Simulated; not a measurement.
Computed results, one entry a study.

```xyz
5
Lattice="4.903 0.000 0.000 0.000 4.903 0.000 0.000 0.000 4.903" Properties=species:S:1:pos:R:3 pbc="T T T" subject="Ca3CdO, from a guessed structure to a relaxed one" method="DFT, PBE, plane-wave PAW, files of the set soft_1, scalar-relativistic, no spin, cell and ions relaxed at zero pressure; PAW set soft_1 (and 1 further level or step)" program="unnamed code" settings_of_one_run="cutoff 420 eV, 6×6×6 k-mesh, Fermi-Dirac occupations, smearing width 0.05 eV, PAW set soft 1" cost="2 runs, 6.3 s in all on 4 threads of AMD EPYC 9R14 (Zen 4), shared host (the runs of this entry)" notes="Bands cross the Fermi level, so it is a metal or semimetal at this level." space_group_relaxed="Pm-3m" conventional_cell="a = 4.903, b = 4.903, c = 4.903 Å; α = 90.0°, β = 90.0°, γ = 90.0°" volume_per_atom="23.57 Å³ (guess 21.67)"
Cd    0.000    0.000    0.000
Ca    2.452    2.452    0.000
Ca    2.452    0.000    2.452
Ca    0.000    2.452    2.452
O     2.452    2.452    2.452
```

[Logs are printed without paths, hosts, clocks, repeated set-up lines and the standing remarks that a program may print on its own settings, such as how far it seeks lower states.]

[Hosts, paths, dates, database ids (printed as entryN), source tags and the programs' standing remarks are cut or masked in the printed files.]
